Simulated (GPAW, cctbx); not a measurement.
# How far are the atoms of TiCo3 from free atoms?

Aim: compute the bonding part of the density of TiCo3, find which reflections carry it, and see how it biases an ordinary refinement.

The structure was built from the Cu3Au structure type, with a starting volume within about 10 % of a database entry's, and then relaxed; it need not be the stable form. All numbers below are calculated.

**1. Relax the structure**

The density hangs on the geometry, so cell and atoms are relaxed first, with the symmetry held. The cutoff is set higher than for the density because stress converges slowly with plane waves.

Settings: GPAW 26.7.0, PBE, 570 eV, 5×5×5 k-points, Fermi–Dirac width 0.1 eV, spin-polarised, BFGS to 0.03 eV/Å.

```text
cell
1.0
     3.491730768    0.000000000    0.000000000
     0.000000000    3.491730768    0.000000000
     0.000000000    0.000000000    3.491730768
Ti Co
1 3
Direct
0.000000000 0.000000000 0.000000000
0.000000000 0.500000000 0.500000000
0.500000000 0.000000000 0.500000000
0.500000000 0.500000000 0.000000000
```

```console
$ OMP_NUM_THREADS=1 mpirun -n 4 gpaw python run.py > gpaw.log
```

```text
BFGS:    0      -32.342592        1.151488
BFGS:    1      -32.401948        0.926121
BFGS:    2      -32.533807        0.063591
BFGS:    3      -32.538275        0.006701
cell  3.5703 3.5703 3.5703  90.00 90.00 90.00
volume 45.512 A^3, largest force 0.000 eV/A, largest stress 0.09 GPa
```

After 3 steps the volume has changed by +6.9 % and the energy by -0.196 eV; the largest stress left is 0.09 GPa. It took 49 s on 4 cores of Arm Neoverse N1 (shared host), peak memory 0.8 GiB.

Relaxed structure: Pm-3m (no. 221), a = 3.5703 Å, b = 3.5703 Å, c = 3.5703 Å, α = 90.00°, β = 90.00°, γ = 90.00°.

```csv
atom,mult.,x,y,z
Co1,3,0,1/2,1/2
Ti1,1,0,0,0
```

**2. Density and charge transfer**

X-rays see the whole electron density, so the PAW density is rebuilt with its core regions. Subtracting spherical free atoms from the same code cancels the cores and leaves the deformation density Δρ, the part due to bonding.

Settings: PBE, 450 eV, 7×7×7 k-points, Fermi–Dirac width 0.1 eV, spin-polarised; primitive cell of 4 atoms.

```console
$ OMP_NUM_THREADS=1 mpirun -n 4 gpaw python run.py > gpaw.log
```

```text
|iter:   1|       0s |  -32.127080 | +0.35 |       |  +6.0122|
|iter:   2|       1s |  -31.914485 | -1.80 | -0.89 |  +5.8539|
|iter:   3|       3s |  -32.061780 | -1.21 | -0.93 |  +4.5109|
...
|iter:  12|      19s |  -31.944431c| -5.98 | -3.95 |  +2.3800|
|iter:  13|      20s |  -31.944380c| -7.36 | -4.44c|  +2.3781|
|iter:  14|      22s |  -31.944427c| -7.49c| -4.66c|  +2.3799|
```

```text
grid (36, 36, 36)  electrons 103.000  moved by bonding 0.646 e
deformation density beyond 0.5 A of the nuclei: max 0.251, min -0.140 e/A^3
atom        x       y       z   Voronoi charge  moment
Co1    0.0000  0.5000  0.5000     -0.069       0.95
Co2    0.5000  0.0000  0.5000     -0.069       0.95
Co3    0.5000  0.5000  0.0000     -0.069       0.95
Ti4    0.0000  0.0000  0.0000      0.208      -0.27
mean inner potential of superposed free atoms 29.422 V
total magnetic moment 2.380 muB
```

Deformation density in a plane through the shortest contact of the Co atom at the origin, in 0.01 e/Å³ (clipped at ±99); x from -1.6 to 4.1 Å, y from 2.4 down to -2.4 Å:

```text
  0   2  -2 -19   .   .  -5   1   1  -5   .   . -19  -2   2   0
  0   2   0  -4 -12   1  -3  -1  -1  -3   1 -12  -4   0   2   0
  1   1   0   0   0  -1  -2  -1  -1  -2  -1   0   0   0   1   1
  1   1   1   2   2   0  -1  -2  -2  -1   0   2   2   1   1   1
  0   1   0   0  -3  -3  -3  -2  -2  -3  -3  -3   0   0   1   0
  1   2   0  -5   .  11  -3  -1  -1  -3  11   .  -5   0   2   1
  0   1  -2 -17   .   .  -6   1   1  -6   .   . -17  -2   1   0
 -2   0  -2   2   . -11  -2   1   1  -2 -11   .   2  -2   0  -2
 -2  -1  -2  -2  -3  -1   0   1   1   0  -1  -3  -2  -2  -1  -2
 -1  -2  -1   0   1   2   1   1   1   1   2   1   0  -1  -2  -1
 -2  -1  -2  -2   0   1   0   1   1   0   1   0  -2  -2  -1  -2
 -2   0  -2  -2  -7  -6  -1   1   1  -1  -6  -7  -2  -2   0  -2
 -1   1  -2  -2   .   .  -5   1   1  -5   .   .  -2  -2   1  -1
```

Atoms in or within 0.15 Å of the plane: Co (0.0, 0.0), Co (2.5, 0.0) Å. Dots mark points within about 0.45 Å of a nucleus; large values next to them are atomic features.

Co gains most (-0.07 e) and Ti loses most (+0.21 e), as electronegativity suggests. Along the shortest contact from the Co atom at the map's origin, Co–Co at 2.52 Å, Δρ is +0.01 e/Å³ at the midpoint: little piles up between the atoms. At the midpoints of other shortest contacts it is +0.01 (Co–Ti, 2.52 Å) e/Å³. Point values carry grid noise of about 0.01 e/Å³. The cell's moment is 2.38 μB; the largest inside an atomic sphere is 0.95 μB. The run needed 14 iterations, 33 s.

**3. From the density to structure factors**

The Fourier components of Δρ, added to those of the free atoms, give the static X-ray structure factors; the Mott–Bethe relation turns them into the Fourier components V of the potential that fast electrons feel.

```text
static structure factors of the conventional cell: F in electrons, V (Mott-Bethe) in volts
   h  k  l      d  |F| table  |F| free   |F| DFT   change   |V| free  |V| DFT  change %
   0  1  0  3.5703     5.290     5.299     5.391    0.092     0.383    0.502     30.9
   0  1  1  2.5246     5.059     5.033     5.222    0.189     0.021    0.142    574.9
   1  1  1  2.0613    73.655    73.270    73.126   -0.144    12.722   12.784      0.5
   0  2  0  1.7852    68.818    68.464    68.207   -0.257    11.084   11.167      0.7
   0  2  1  1.5967     4.429     4.350     4.388    0.038     0.167    0.157     -5.9
   1  2  1  1.4576     4.234     4.165     4.103   -0.062     0.179    0.192      7.4
   0  2  2  1.2623    55.328    55.238    55.234   -0.003     7.665    7.665      0.0
   1  2  2  1.1901     3.688     3.644     3.611   -0.033     0.193    0.198      2.4
   0  3  0  1.1901     3.688     3.644     3.533   -0.111     0.193    0.209      8.2
   0  3  1  1.1290     3.518     3.479     3.496    0.017     0.195    0.193     -1.1
   1  3  1  1.0765    48.764    48.771    48.729   -0.042     6.329    6.334      0.1
   2  2  2  1.0307    47.000    47.027    47.062    0.035     5.988    5.984     -0.1
   0  3  2  0.9902     3.036     3.013     2.993   -0.019     0.196    0.198      1.0
   1  3  2  0.9542     2.886     2.869     2.890    0.021     0.195    0.193     -1.0
```

The largest X-ray change is -0.26 e on 020, 0.4 % of |F|. For electrons V goes as (Z − F)/g², so a change of F counts against Z − F, which is small at low angle and wherever the atoms' terms cancel: |V| of 010 moves by +30.9 % (0.38 to 0.50 V) against +1.7 % in |F|. The tabulated Hartree–Fock atoms differ from the free DFT atoms by up to 0.39 e, so the choice of reference atom matters too.

**4. Which functional?**

The same geometry is run with other functionals, to see whether the bonding signal is larger than the spread between approximations. Free atoms are LDA for LDA and PBE otherwise; meta-GGAs and hybrids keep PBE cores. Any other changed setting is in the row's label.

| run | ΔF 020 (e) | ΔF 011 (e) | ΔF 111 (e) | q(Co) (e) | moved (e) | time |
| --- | --- | --- | --- | --- | --- | --- |
| PBE | -0.257 | +0.189 | -0.144 | -0.069 | 0.646 | 33 s |
| LDA | -0.234 | +0.190 | -0.140 | -0.073 | 0.749 | 39 s |
| r2SCAN | -0.268 | +0.206 | -0.146 | -0.078 | 0.739 | 64 s |

At the base's settings ΔF(020) spans -0.268 to -0.234 e, a spread of 13 % of the PBE value; over the three listed reflections the spread is at most 13 %, so sign and size hold across the functionals. The magnetic state differs between the runs (cell moments PBE 2.38, LDA 0.00, r2SCAN 2.81 μB), and that enters the spread. Times are from shared hosts.

**5. What a spherical-atom refinement makes of it**

Routine crystallography fits spherical atoms. To see the bias, intensities are simulated from tabulated atoms plus the DFT change ΔF, so that bonding alone can misfit (1502 reflections of the full sphere, merged to the counts below, to 0.5 Å, 0.5 % proportional noise plus counting noise, assumed isotropic U as listed, Δρ smeared by the mean U) and refined with cctbx over different ranges.

```
                    range  data      R1  GooF  U Co1 (true 0.0033)  U Ti1 (true 0.0035)  largest shift (Å)  Δρ max, min (e/Å³)
                 all data    60  0.0040  1.48               0.0033               0.0035             0.0000         0.28, -0.17
 low resolution, d > 0.84    19  0.0044  1.92               0.0032               0.0034             0.0000         0.09, -0.12
     high order, d < 0.75    37  0.0040  1.23               0.0033               0.0034             0.0000         0.19, -0.11
occupancies free, d > 0.7    28  0.0038  1.70               0.0033               0.0034             0.0000         0.11, -0.16
```

With all data GooF is 1.48, so the misfit of spherical atoms stands above the noise; the top residual peak lies 0.55 Å from Co and 1.97 Å from Ti. No U is off by more than 3 s.u. at low resolution. Symmetry fixes every coordinate, so the shifts are zero by construction. With Co1 held at 1 and the scale free, the other occupancies refine to Ti1 0.996(0.003), within three s.u. of full.

**6. Answer**

Bonding moves 0.65 e in the primitive cell of TiCo3 and changes the structure factors of the conventional cell in the table above by at most 0.26 e (020, 0.4 %), and among reflections above 2 % of the strongest by up to 3.8 % (011). The shortest bond, Co–Co, has Δρ = +0.01 e/Å³ at its midpoint. At the base's settings ΔF(020) spans -0.268 to -0.234 e, a spread of 13 % of the PBE value; over the three listed reflections the spread is at most 13 %, so sign and size hold across the functionals. With all data GooF is 1.48, so the misfit of spherical atoms stands above the noise. Limits: static density, frozen cores, no spin–orbit coupling; a ferromagnetic start is the only order tried, and the real ground state may be antiferromagnetic or insulating.

[Outputs are excerpts: Python notices, other lines and further rows are left out; steps that failed or that the build refused (PBEsol, TPSS) are not shown.]

[Logs are printed without paths, hosts, clocks, repeated set-up lines and the standing remarks that a program may print on its own settings, such as how far it seeks lower states.]
